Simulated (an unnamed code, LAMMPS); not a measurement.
# Which site? a vacancy of O in glassy 78SiO2-6Li2O-6CaO-6SrO-3SnO2 (mol %) (92 atoms), part 2 of 3

Aim: make a vacancy of O at several sites of glassy 78SiO2-6Li2O-6CaO-6SrO-3SnO2 (mol %) (92 atoms), relax each, and compare their energies.

unnamed code; Kohn-Sham DFT, PBE, PAW (set soft_2), plane waves.

The cell: 25 Si, 4 Li, 2 Ca, 2 Sr, 1 Sn and 58 O. The quench rate of 10 K/ps is many orders above laboratory rates. The starting topology of bonds comes from the classical model. Only the Γ point is sampled, in a cell whose shortest periodic width is 11 Å.

So far. Step 2 (Single point at the start): The r.m.s. force at the start is 1.4 eV/Å. Step 3 (Relaxation): The relaxation converged after 20 steps, 8.71 eV below its start, with a largest force component of 0.049 eV/Å.

**4. Single point at the relaxed geometry**

The electronic structure is read at the final geometry, in a run of its own.

The input, input.yaml:

```yaml
crystal:
  lattice:
    - [10.78874, 0.0, 0.0]
    - [0.0, 10.78874, 0.0]
    - [0.0, 0.0, 10.78874]
  atoms:
    - { symbol: Si, position: [0.91127, 0.15339, 0.47454] }
    - { symbol: Si, position: [0.71951, 0.25181, 0.28321] }
    - { symbol: Si, position: [0.56239, 0.18588, 0.05889] }
    - { symbol: Si, position: [0.8595, 0.67643, 0.48217] }
    - { symbol: Si, position: [0.22459, 0.92522, 0.55404] }
    - { symbol: Si, position: [0.31428, 0.1167, 0.20201] }
    [... 80 atom lines left out ...]
    - { symbol: O, position: [0.37152, 0.46102, 0.64923] }
    - { symbol: O, position: [0.29531, 0.26211, 0.76245] }
    - { symbol: O, position: [0.1185, 0.83582, 0.49287] }
    - { symbol: O, position: [0.89738, 0.24651, 0.59061] }
    - { symbol: O, position: [0.10276, 0.84902, 0.18715] }
    - { symbol: O, position: [0.59655, 0.868, 0.54961] }
kpoints:
  mp_grid: { grid: [1, 1, 1] }
hamiltonian:
  xc: pbe
scf:
  occupations: { method: fixed }
output:
  forces: true
  stress: true
  populations: true
  dos:
    method: { smearing: { sigma: 0.08 } }
    de: 0.1
    projected: { site_lists: { Ca: [Ca], Li: [Li], O: [O], Si: [Si], Sn: [Sn] } }
  eigenvalues: true
  write_density: true
  write_potential: true
  volumetric_format: npy
```

On the command line:

```bash
dft run input.yaml --threads 4 --pin off --max-ram 8192MiB --backend cpu --events-out ev --progress --plain --runs-dir out
```

Numbers of over 12 decimals in the logs are rounded to 6 here.

Log:

```text
[...]
Crystal: 92 atoms, lattice volume = 1255.776 Å³
Basis set: ecut = 420 eV, 24573 PW (Γ), exchange–correlation on 150×150×150 points (8 copies of the dense FFT grid, shifted against one another)
Bands: 349, of which v1, the nominal top of the filled ones, is band 257 counted from 1 (256 counted from 0)
Symmetry: 1 space group operations
[...]
k-points: 1
[...]
SCF iter   1: F=—  HF=-66473.957600 eV  |F-HF|=—  |Δ(HF+E_count)|=         —  Δρ=2.11e-3  dr2=9.60e-2  ethr=1.77e-3  ⟨swp⟩=4.0  Hψ=1370  notcnv=0  defer=90
[...]
SCF iter   9: F=-66473.949734 eV  HF=-66473.949734 eV  |F-HF|=8.37e-9  |Δ(HF+E_count)|=   8.55e-8  Δρ=2.27e-6  dr2=6.15e-8  ethr=1.95e-11  ⟨swp⟩=22.0  Hψ=3668  notcnv=0
SCF 1 converged in 9 iterations: F = -66473.949734 eV  dr2 = 6.15e-8
[...]
WARN: The input density's exchange-correlation potential varies sharply where the density is thin. Do not read a vacuum level from v_tot or v_xc, or from such a field of the output density. On a cell that repeats whose density bears no net charge and no dipole along the vacuum's axis use v_es (v_loc + v_h of the components); [...]
SCF converged after 9 iterations
Free energy (F): -66473.949734 eV
[...]
Internal energy: -66473.949734 eV  (E = F + TS)
E sigma→0 (E₀):  -66473.949734 eV
Fermi energy:    4.008337 eV
[...]
--- Forces (eV/Å), atoms counted from 1 ---
  atom   1  Si     0.02542637     0.01187684     0.02505822
  atom   2  Si    -0.01678069     0.00724312     0.01682678
  atom   3  Si    -0.01438410     0.00560953    -0.01707874
  atom   4  Si     0.00601497     0.00758486     0.00764053
  atom   5  Si    -0.00766653     0.00153676     0.00777500
  atom   6  Si     0.02173609    -0.00334085    -0.01668079
  atom   7  Si    -0.00327667     0.00972126    -0.01636828
  atom   8  Si    -0.00178181    -0.01075103    -0.00611229
  atom   9  Si    -0.00964381     0.02839116     0.01325189
  atom  10  Si     0.01893175     0.00610022     0.00306499
  atom  11  Si     0.01216674     0.00283970     0.00283346
  atom  12  Si     0.00930250     0.01815753     0.02831057
  atom  13  Si    -0.00649574     0.00805116     0.00653044
  atom  14  Si    -0.00468070     0.02080901    -0.00001633
[...]
atom  91  O      0.00414188    -0.00934931     0.00325602
  atom  92  O      0.00191655    -0.00309787     0.00914577
  max |Σ_I F_I| component: 5.32e-5 eV/Å
--- Stress (GPa, compression-positive) ---
        0.751062      -0.377535      -0.206109
       -0.377534      -1.238766      -0.385072
       -0.206109      -0.385071       0.867738
  P = ⅓ Tr σ = 0.1267 GPa (1.267 kbar)
--- Band table (eV) ---
[...]
--- Löwdin populations: 92 sites ---
  site symbol       q [e]
     0     Si      2.2471
     1     Si      2.3119
     2     Si      2.2833
[...]
91      O      6.7841
  spilling = 0.012996 (of n_electrons = 514.000000)
```

It took 18 s on 4 threads of Arm Neoverse V2, shared host; peak memory 1.6 GiB; 69 s of CPU time.

The program notes that the exchange-correlation potential is rough where the density is thin.

The run gave:

```yaml
free_energy: -66473.9497 eV
free_energy_per_atom: -722.5429 eV/atom
scf_cycles: 9
pressure: 0.1267 GPa
r_m_s_force_component: 0.01052 eV/Å
longest_force: 0.04958 eV/Å
fermi_energy: 4.008 eV
spacing_of_highest_filled_and_lowest_empty_level: 2.734 eV
spilling_of_the_projection: 0.013
```

**5. Vacancy of O, site O35**

The site has 2 bonded neighbours (Si2) at 1.66 Å on average, by cutoffs that count no bonds between two metal atoms or like ions. The change is made in the relaxed cell and the atoms are relaxed again, with spin allowed.

The input, input.yaml:

```yaml
crystal:
  lattice:
    - [10.78874, 0.0, 0.0]
    - [0.0, 10.78874, 0.0]
    - [0.0, 0.0, 10.78874]
  atoms:
    [... atom lines 1 to 31 left out ...]
    - { symbol: Sr, position: [0.8419, 0.39064, 0.02429] }
    - { symbol: Sr, position: [0.8957, 0.91081, 0.22072] }
    - { symbol: Sn, position: [0.19865, 0.37856, 0.87884] }
    - { symbol: O, position: [0.08719, 0.28617, 0.99785] }
    - { symbol: O, position: [0.81095, 0.15575, 0.36121] }
    - { symbol: O, position: [0.83531, 0.45069, 0.71501] }
    - { symbol: O, position: [0.54855, 0.8168, 0.87512] }
    [... atom lines 39 to 91 left out ...]
magnetization:
  spin_polarized: true
kpoints:
  mp_grid: { grid: [1, 1, 1] }
hamiltonian:
  xc: pbe
scf:
  occupations: { method: fermi_dirac, width: 0.025 }
  lower_state_search: "off"
output:
  forces: true
  eigenvalues: true
relax:
  f_tol: 0.05
  max_steps: 90
```

Log:

```text
[...]
Crystal: 91 atoms, lattice volume = 1255.776 Å³
Basis set: ecut = 420 eV, 24573 PW (Γ), exchange–correlation on 150×150×150 points (8 copies of the dense FFT grid, shifted against one another)
Bands: 346, of which v1, the nominal top of the filled ones, is band 254 counted from 1 (253 counted from 0)
Symmetry: 1 space group operations
[...]
k-points: 1
[...]
Starting moments: Σ|m| = 1.2 μB on 2 of 91 sites
[...]
SCF iter   1: F=—  HF=-65957.176097 eV  |F-HF|=—  |Δ(HF+E_count)|=         —  Δρ=5.20e-2 (↑5.18e-2 ↓5.20e-2)  dr2=1.67e2  dr2_m=5.80e-2  M=0.035 μB ∫|m|=0.328 μB  β_m=0.30  ethr=3.10e-3  ⟨swp⟩=9.0  Hψ=3799  notcnv=0  defer=133
[...]
spin=Collinear: Resta preconditioning applied to the charge; magnetization (m = ρ↑ − ρ↓) channel mixes plain (no charge-response kernel on spin).
SCF iter   2: F=—  HF=-65920.147766 eV  |F-HF|=—  |Δ(HF+E_count)|=    3.70e1  Δρ=2.65e-2 (↑2.65e-2 ↓2.65e-2)  dr2=5.41e1  dr2_m=3.45e-2  M=0.000 μB ∫|m|=0.191 μB  β_m=0.30  ethr=3.10e-3  ⟨swp⟩=3.0  Hψ=1326  notcnv=0  defer=168
SCF iter   3: F=—  HF=-65906.018854 eV  |F-HF|=—  |Δ(HF+E_count)|=    1.41e1  Δρ=1.46e-2 (↑1.45e-2 ↓1.46e-2)  dr2=1.07e1  dr2_m=1.70e-2  M=0.000 μB ∫|m|=0.158 μB  β_m=0.30  ethr=3.10e-3  ⟨swp⟩=4.0  Hψ=1854  notcnv=0  defer=174
[...]
SCF iter   7: F=—  HF=-65903.211088 eV  |F-HF|=—  |Δ(HF+E_count)|=   1.45e-2  Δρ=5.76e-4 (↑5.76e-4 ↓5.70e-4)  dr2=9.18e-3  dr2_m=1.41e-3  M=0.000 μB ∫|m|=0.058 μB  β_m=0.30  ethr=8.92e-6  ⟨swp⟩=2.0  Hψ=1011  notcnv=0  defer=168
[...]
spin-set hold released at iteration 7 (site moments contracting): the magnetisation degrees of freedom join the quasi-Newton model from the next iteration; the mixer history was flushed
SCF iter   8: F=—  HF=-65903.214888 eV  |F-HF|=—  |Δ(HF+E_count)|=   3.80e-3  Δρ=4.26e-4 (↑4.26e-4 ↓4.22e-4)  dr2=5.38e-3  dr2_m=7.96e-4  M=0.000 μB ∫|m|=0.045 μB  β_m=0.65  ethr=1.81e-6  ⟨swp⟩=2.0  Hψ=526  notcnv=0  defer=168
[...]
SCF iter  12: F=-65903.221739 eV  HF=-65903.221741 eV  |F-HF|=1.77e-6  |Δ(HF+E_count)|=   4.08e-8  Δρ=9.42e-6 (↑9.42e-6 ↓8.12e-6)  dr2=3.05e-6  dr2_m=1.43e-7  M=-0.000 μB ∫|m|=0.001 μB  ethr=3.14e-9  ⟨swp⟩=4.0  Hψ=2335  notcnv=0
WARN: the starting moments were not kept: the SCF closed with an absolute magnetisation of 6.2e-4 μB, where they sum to 1.2 μB in size (2 sites). That is at most 0.1 of that sum. Measured as dr2_m measures the in/out step, that magnetisation stands 2.1e-8 eV from none, [...]
SCF 1 converged in 12 iterations: F = -65903.221739 eV  dr2 = 3.05e-6
[...]
relax step   1: F+E_penalty+E_count = -65903.22173885 eV  Δ(F+E_penalty+E_count) = +0.000e0 eV  max|allowed force component| = 1.889e0 eV/Å  Δτ_max = 0.0000 Å  (12 SCF iters, dr2 threshold 6.25e-5 eV, accepted)
[... from here on, the SCF cycles and remarks between the steps are left out ...]
relax step   2: F+E_penalty+E_count = -65903.65058267 eV  Δ(F+E_penalty+E_count) = -4.288e-1 eV  max|allowed force component| = 1.255e0 eV/Å  Δτ_max = 0.1946 Å  (6 SCF iters, dr2 threshold 1.00e-4 eV, accepted)
relax step   3: F+E_penalty+E_count = -65903.91221142 eV  Δ(F+E_penalty+E_count) = -2.616e-1 eV  max|allowed force component| = 7.645e-1 eV/Å  Δτ_max = 0.1984 Å  (6 SCF iters, dr2 threshold 9.84e-5 eV, accepted)
relax step   4: F+E_penalty+E_count = -65903.97370789 eV  Δ(F+E_penalty+E_count) = -6.150e-2 eV  max|allowed force component| = 3.073e-1 eV/Å  Δτ_max = 0.0478 Å  (5 SCF iters, dr2 threshold 1.00e-4 eV, accepted)
relax step   5: F+E_penalty+E_count = -65904.02373553 eV  Δ(F+E_penalty+E_count) = -5.003e-2 eV  max|allowed force component| = 2.630e-1 eV/Å  Δτ_max = 0.0911 Å  (6 SCF iters, dr2 threshold 1.53e-5 eV, accepted)
relax step   6: F+E_penalty+E_count = -65904.04999537 eV  Δ(F+E_penalty+E_count) = -2.626e-2 eV  max|allowed force component| = 2.861e-1 eV/Å  Δτ_max = 0.0666 Å  (6 SCF iters, dr2 threshold 1.12e-5 eV, accepted)
relax step   7: F+E_penalty+E_count = -65904.07609840 eV  Δ(F+E_penalty+E_count) = -2.610e-2 eV  max|allowed force component| = 1.949e-1 eV/Å  Δτ_max = 0.0351 Å  (5 SCF iters, dr2 threshold 5.99e-5 eV, accepted)
relax step   8: F+E_penalty+E_count = -65904.11147333 eV  Δ(F+E_penalty+E_count) = -3.537e-2 eV  max|allowed force component| = 1.943e-1 eV/Å  Δτ_max = 0.0807 Å  (6 SCF iters, dr2 threshold 1.76e-5 eV, accepted)
relax step   9: F+E_penalty+E_count = -65904.14078592 eV  Δ(F+E_penalty+E_count) = -2.931e-2 eV  max|allowed force component| = 2.883e-1 eV/Å  Δτ_max = 0.0727 Å  (6 SCF iters, dr2 threshold 1.75e-5 eV, accepted)
relax step  10: F+E_penalty+E_count = -65904.19236740 eV  Δ(F+E_penalty+E_count) = -5.158e-2 eV  max|allowed force component| = 4.797e-1 eV/Å  Δτ_max = 0.1934 Å  (7 SCF iters, dr2 threshold 8.27e-5 eV, accepted)
relax step  11: F+E_penalty+E_count = -65904.30240443 eV  Δ(F+E_penalty+E_count) = -1.100e-1 eV  max|allowed force component| = 7.357e-1 eV/Å  Δτ_max = 0.2000 Å  (6 SCF iters, dr2 threshold 1.00e-4 eV, accepted)
relax step  12: F+E_penalty+E_count = -65904.39177289 eV  Δ(F+E_penalty+E_count) = -8.937e-2 eV  max|allowed force component| = 2.899e-1 eV/Å  Δτ_max = 0.0748 Å  (5 SCF iters, dr2 threshold 1.00e-4 eV, accepted)
relax step  13: F+E_penalty+E_count = -65904.40949184 eV  Δ(F+E_penalty+E_count) = -1.772e-2 eV  max|allowed force component| = 2.987e-1 eV/Å  Δτ_max = 0.2000 Å  (7 SCF iters, dr2 threshold 1.30e-5 eV, accepted)
relax step  14: F+E_penalty+E_count = -65904.43275299 eV  Δ(F+E_penalty+E_count) = -2.326e-2 eV  max|allowed force component| = 4.425e-1 eV/Å  Δτ_max = 0.1825 Å  (7 SCF iters, dr2 threshold 1.39e-5 eV, accepted)
relax step  15: F+E_penalty+E_count = -65904.43774632 eV  Δ(F+E_penalty+E_count) = -4.993e-3 eV  max|allowed force component| = 4.251e-1 eV/Å  Δτ_max = 0.0073 Å  (3 SCF iters, dr2 threshold 1.00e-4 eV, accepted)
relax step  16: F+E_penalty+E_count = -65904.48357225 eV  Δ(F+E_penalty+E_count) = -4.583e-2 eV  max|allowed force component| = 3.403e-1 eV/Å  Δτ_max = 0.1956 Å  (6 SCF iters, dr2 threshold 1.00e-4 eV, accepted)
relax step  17: F+E_penalty+E_count = -65904.49994542 eV  Δ(F+E_penalty+E_count) = -1.637e-2 eV  max|allowed force component| = 1.274e-1 eV/Å  Δτ_max = 0.0453 Å  (5 SCF iters, dr2 threshold 7.42e-5 eV, accepted)
relax step  18: F+E_penalty+E_count = -65904.50628925 eV  Δ(F+E_penalty+E_count) = -6.344e-3 eV  max|allowed force component| = 9.918e-2 eV/Å  Δτ_max = 0.0384 Å  (8 SCF iters, accepted)
relax step  19: F+E_penalty+E_count = -65904.51466195 eV  Δ(F+E_penalty+E_count) = -8.373e-3 eV  max|allowed force component| = 6.453e-2 eV/Å  Δτ_max = 0.1159 Å  (9 SCF iters, accepted)
relax step  20: F+E_penalty+E_count = -65904.51686786 eV  Δ(F+E_penalty+E_count) = -2.206e-3 eV  max|allowed force component| = 4.507e-2 eV/Å  Δτ_max = 0.0559 Å  (8 SCF iters, accepted)
SCF converged after 8 iterations
Magnetization: 0.0000 μB (254.0000 up, 254.0000 down)
Absolute magnetization: 0.0000 μB (∫|ρ↑−ρ↓|, with the PAW one-centre terms)
[...]
Per-site moments (μB) at R_I (Å): [(-8.594391828643304e-10, 0.664732), (-6.183609668623493e-10, 0.655696), (2.1667510656149671e-10, 0.668663), (1.2197267622730002e-9, 0.652853), (-9.324463412749546e-10, [...]
Free energy (F): -65904.516868 eV
[...]
Internal energy: -65904.516868 eV  (E = F + TS)
E sigma→0 (E₀):  -65904.516868 eV
Fermi energy:    5.389495 eV
[...]
Σ components = -65904.516868   (vs F -65904.516868, Δ=0.00e0)
--- Forces (eV/Å), atoms counted from 1 ---
  atom   1  Si     0.02349887     0.02042469     0.00885566
  atom   2  Si    -0.01965183    -0.01049130    -0.00920936
  atom   3  Si    -0.00557035     0.01507669    -0.00527529
  atom   4  Si     0.02817073    -0.02240468    -0.00076508
[...]
atom  91  O     -0.00002877     0.00746236    -0.00326036
  max |Σ_I F_I| component: 4.52e-5 eV/Å
--- Band table (eV) ---
[...]
--- Relaxed structure (20 steps of the walk, 20 accepted, 0 SCFs on fresh bases) ---
  F+E_penalty+E_count = -65904.51686786 eV   max|allowed force component| = 4.507e-2 eV/Å
  atoms:
    - { symbol: Si, position: [0.911670, 0.154814, 0.475513] }
    - { symbol: Si, position: [0.721953, 0.253194, 0.289647] }
    - { symbol: Si, position: [0.561468, 0.182039, 0.063683] }
    - { symbol: Si, position: [0.849543, 0.681010, 0.478940] }
[...]
- { symbol: O, position: [0.592560, 0.878852, 0.537198] }
```

Elapsed: 7.8 min, on 4 threads; peak memory 2.5 GiB; 31 min of CPU time.

The program notes that starting moments were not kept.

The relaxation converged after 20 steps, 1.30 eV below its start, with a largest force component of 0.045 eV/Å.

The surroundings of the place of the removed atom, after relaxation: 10 atoms, nearest first, with positions taken from that point. Atoms keep their numbers of the cell before the removal, where the removed atom was number 35.

```
atom      x      y      z  distance (Å)  bonds
Si10  -1.02  -0.12   0.11          1.03      4
Si12   0.94   0.26   1.34          1.66      4
 O54  -0.75  -0.69  -1.44          1.76      2
 O39  -1.69   1.44   0.16          2.23      3
 O77   2.33  -0.25   0.50          2.39      2
 O53  -1.96  -1.29   0.74          2.46      2
 O67   1.07   1.85   1.71          2.73      3
 O73   0.84  -0.85   2.53          2.80      3
Si14  -0.06  -1.87  -2.32          2.98      4
 O38   1.34  -2.38  -1.61          3.17      3
```

The column of bonds counts only the pairs O-Si within 2.12 Å, O-Li within 2.58 Å, O-Ca within 3.02 Å, O-Sr within 3.05 Å, O-Sn within 2.52 Å, Si-Si within 2.51 Å; other neighbours, such as metal atoms beside each other in a compound, aren't counted, and periodic images can show an atom twice.

The largest move is 0.78 Å, by Si10.

**6. Vacancy of O, site O84**

The site has 4 bonded neighbours (Li3Si) at 1.93 Å on average. 

Input and log are left out; they have the form of those shown for this kind of step.

The job ended after 6.2 min (4 threads of Arm Neoverse V2, shared host; peak memory 2.6 GiB; 24 min of CPU time).

The relaxation converged after 15 steps, 0.411 eV below its start, with a largest force component of 0.038 eV/Å.

**7. Vacancy of O, site O72**

The site has 2 bonded neighbours (Si2) at 1.65 Å on average. 

Input and log are left out; they have the form of those shown for this kind of step.

Wall time 6 min (4 threads of Arm Neoverse V2, shared host); peak memory 2.6 GiB; 23 min of CPU time.

The relaxation converged after 15 steps, 0.745 eV below its start, with a largest force component of 0.042 eV/Å.

(Part 2 of 3 ends here.)

[Logs are printed without paths, hosts, clocks, repeated set-up lines and the standing remarks that a program may print on its own settings, such as how far it seeks lower states.]

[Hosts, paths, dates, database ids (printed as entryN), source tags and the programs' standing remarks are cut or masked in the printed files.]
